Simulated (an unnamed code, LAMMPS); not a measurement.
# Molecular dynamics of amorphous Zn24Cd12Se15S21 (72 atoms), part 2 of 3

Aim: follow amorphous Zn24Cd12Se15S21 (72 atoms) for a short time with forces from DFT, then look at structure and electrons in the last frame.

unnamed code; Kohn-Sham DFT, PBE, PAW (set soft_2, large core), plane waves.

The cell: 24 Zn, 12 Cd, 15 Se and 21 S. The quench rate of 500 K/ps far exceeds what a furnace or splat quench reaches. The network of bonds at the start is that of the classical potential that made the cell. Only the Γ point is sampled, in a cell whose shortest periodic width is 12 Å.

So far: Starting point; How the cell was made; Dynamics at 900 K.

### 3. Dynamics at 900 K (continued)

Rows from the run:

```
time (fs)  T (K)  potential (meV/atom)  conserved (meV/atom)
      0.0    900                   0.0                  0.00
      8.0    885                   2.0                  0.01
     18.0    849                   6.6                  0.03
     26.0    844                   7.4                  0.01
     34.0    834                   8.7                 -0.06
     44.0    800                  13.6                  0.09
     52.0    924                  -1.9                 -0.08
     60.0    972                  -7.3                 -0.02
     70.0    972                  -6.8                  0.00
     78.0    965                  -5.5                  0.00
     86.0    946                  -2.7                  0.00
     96.0    918                   1.0                  0.01
    104.0    918                   1.2                  0.02
    112.0    954                  -3.2                  0.02
    122.0   1037                 -13.7                 -0.03
    130.0   1050                 -15.7                 -0.10
```

Mean square displacement from the first frame to the last: Zn 0.39 Å², Cd 0.20 Å², Se 0.24 Å², S 0.33 Å².

The mean square displacement by time lag:

```
time lag (fs)  Cd (Å²)   S (Å²)  Se (Å²)  Zn (Å²)
          2.0   6.9e-5   3.0e-4   1.2e-4   1.4e-4
          6.0   6.3e-4  0.00264  0.00104  0.00127
         10.0  0.00174  0.00722  0.00287  0.00352
         14.0  0.00342   0.0138  0.00559  0.00687
         20.0  0.00697   0.0269   0.0112   0.0139
         26.0   0.0118   0.0430   0.0186   0.0231
         28.0   0.0136   0.0488   0.0214   0.0267
         34.0   0.0200   0.0671   0.0309   0.0387
         38.0   0.0249   0.0795   0.0379   0.0479
         42.0   0.0302   0.0918   0.0454   0.0578
         46.0   0.0360    0.104   0.0534   0.0685
         52.0   0.0456    0.122   0.0659   0.0859
         58.0   0.0561    0.139   0.0791    0.105
         60.0   0.0598    0.144   0.0835    0.111
         66.0   0.0714    0.160   0.0972    0.132
```

Over the second half of 130 fs the temperature averages 967 K with swings of 44 K r.m.s. The conserved energy stays within 0.19 meV/atom, peak to peak. From first frame to last Zn has the largest mean square displacement, 0.39 Å² at the end; the farthest move is 1.13 Å. The count of bonds goes from 137 in the first frame to 133 in the last, by one set of cutoffs: 9 pairs passed out of them and 5 came within. The run spans 0.13 ps, too short for its means to be equilibrium values.

### 4. Local order late in the run

The g(r) is a mean over the second half; what follows it is taken at the last frame.

Density 4.74 g/cm³, 23.23 Å³ an atom.

Mean of 18 frames. g(r), total and by pair (bins of 0.2 Å):

```
r (Å)  total  Zn-Zn  Zn-S  Zn-Se  Zn-Cd   S-S  S-Se
 2.00   0.04   0.00  0.19   0.00   0.00  0.08  0.00
 2.20   0.78   0.00  3.12   0.87   0.00  0.07  0.05
 2.40   2.11   0.00  5.67   4.94   0.00  0.09  0.14
 2.60   1.51   0.43  2.42   2.39   0.36  0.20  0.16
 2.80   0.82   0.37  0.74   0.85   0.32  0.07  0.00
 3.00   0.45   0.37  0.47   0.35   0.22  0.11  0.14
 3.20   0.46   1.00  0.32   0.49   0.63  0.94  0.26
 3.40   0.69   1.66  0.33   0.60   0.80  0.85  0.48
 3.60   1.29   2.25  0.78   0.37   1.17  2.17  2.20
 3.80   1.39   2.71  1.09   0.41   1.16  2.45  1.93
 4.00   1.58   2.35  0.88   1.04   1.66  2.25  2.58
 4.20   1.36   0.94  0.88   1.02   1.98  1.82  1.89
 4.40   1.13   0.63  1.02   1.00   1.21  1.73  1.41
 4.60   1.02   0.81  1.23   0.73   1.16  1.04  1.13
 4.80   0.84   0.44  0.91   0.97   1.38  0.55  0.76
 5.00   0.79   0.56  0.74   1.05   1.08  0.44  0.77
 5.20   0.74   0.66  0.68   1.15   0.55  0.41  0.50
 5.40   0.73   0.44  0.98   0.98   0.59  0.42  0.58
 5.60   0.92   0.82  1.12   1.28   0.96  0.59  0.75
 5.80   0.93   0.85  1.16   1.17   0.86  0.70  0.54
```

Bonds by pair of elements; cutoffs follow the first minimum of g(r), held within bounds set by covalent radii, and pairs that aren't listed don't count as bonded:

```
pair A-B  cutoff (Å)  bonds  mean length (Å)  spread (Å)  shortest (Å)  B about A  A about B
    Zn-S        3.02     55             2.45       0.207          2.09       2.29       2.62
   Zn-Se        3.08     33             2.54       0.184          2.27       1.38        2.2
     S-S        2.37      1             2.01           0          2.01      0.095      0.095
    S-Se        2.54      1             2.28           0          2.28      0.048      0.067
    S-Cd        3.18     20             2.59       0.168          2.31      0.952       1.67
   Se-Cd        3.23     23             2.79       0.204          2.42       1.53       1.92
```

How many atoms have how many bonded neighbours:

```
element  mean  2  3   4  5
     Cd  3.58  0  5   7  0
      S  3.71  0  6  15  0
     Se   3.8  0  5   8  2
     Zn  3.67  1  6  17  0
```

Bond angles, per cent of each kind in bins of 5°:

```
angle (°)  Zn-S-Zn  S-Zn-S  S-Zn-Se  Cd-Se-Zn  Cd-S-Zn
    60–65      1.8     0.0      0.0       0.0      0.0
    65–70      0.0     0.0      0.0       2.4      2.4
    70–75      0.0     2.0      0.0       2.4      2.4
    75–80      1.8     2.0      0.0       0.0      4.9
    80–85      1.8     4.0      2.0      14.6      0.0
    85–90      5.6     6.0      4.1       2.4      7.3
    90–95      9.3     6.0     10.2       4.9      7.3
   95–100     13.0    12.0     10.2       4.9      4.9
  100–105     14.8    12.0     16.3      12.2      7.3
  105–110     11.1    12.0     16.3       0.0      7.3
  110–115      7.4     8.0     14.3       9.8     17.1
  115–120      9.3     6.0      6.1       9.8      9.8
  120–125      7.4    10.0      8.2      17.1     12.2
  125–130      1.8     6.0      4.1       0.0      7.3
  130–135      3.7     2.0      4.1       2.4      0.0
  135–140      3.7     2.0      0.0       4.9      2.4
  140–145      0.0     6.0      0.0       4.9      4.9
  145–150      3.7     2.0      2.0       2.4      0.0
  150–155      1.8     0.0      0.0       2.4      2.4
  155–160      1.8     0.0      0.0       2.4      0.0
  160–165      0.0     0.0      0.0       0.0      0.0
  165–170      0.0     2.0      2.0       0.0      0.0
```

Bond angles (no mean is given where the spread exceeds 20°):

```
   angle  count  mean (°)  spread (°)
 Zn-S-Zn     54       109        18.7
  S-Zn-S     50       110        19.5
 S-Zn-Se     49       109        15.4
Cd-Se-Zn     41         -           -
 Cd-S-Zn     41       109        19.2
```

Bond length by coordination (bonds to H left out):

```
element  coordination  atoms  mean bond length (Å)
     Cd             3      5                  2.63
     Cd             4      7                  2.73
      S             3      6                  2.41
      S             4     15                  2.49
     Se             3      5                  2.57
     Se             4      8                  2.62
     Se             5      2                  2.76
     Zn             2      1                  2.53
     Zn             3      6                  2.49
     Zn             4     17                  2.48
```

Rings of the network by King's shortest-path rule, up to 12 atoms, one path for each pair of neighbours; H, halogens, alkali and alkaline-earth atoms are left out, and the last column divides by all other atoms, bonded or not:

```
ring size (atoms)  rings  per network atom
                4     10             0.139
                6     68             0.944
                7      7             0.097
                8     39             0.542
                9      4             0.056
               10      7             0.097
```

Counting bonds as in the table, 58 % of Cd atoms have 4, 71 % of S atoms have 4, 53 % of Se atoms have 4 and 71 % of Zn atoms have 4 bonded neighbours. Rings of 6 atoms are the most common (50 % of those counted); sizes run from 4 to 10.

Run time: 21 min on 4 threads of Arm Neoverse V1, shared host (unnamed code, dynamics of 65 steps, PBE, Zn8Cd4Se5S7, 72 atoms, k-mesh 1×1×1, cutoff 420 eV).

(Continued in part 3 of 3.)

[Logs are printed without paths, hosts, clocks, repeated set-up lines and the standing remarks that a program may print on its own settings, such as how far it seeks lower states.]

[Hosts, paths, dates, database ids (printed as entryN), source tags and the programs' standing remarks are cut or masked in the printed files.]
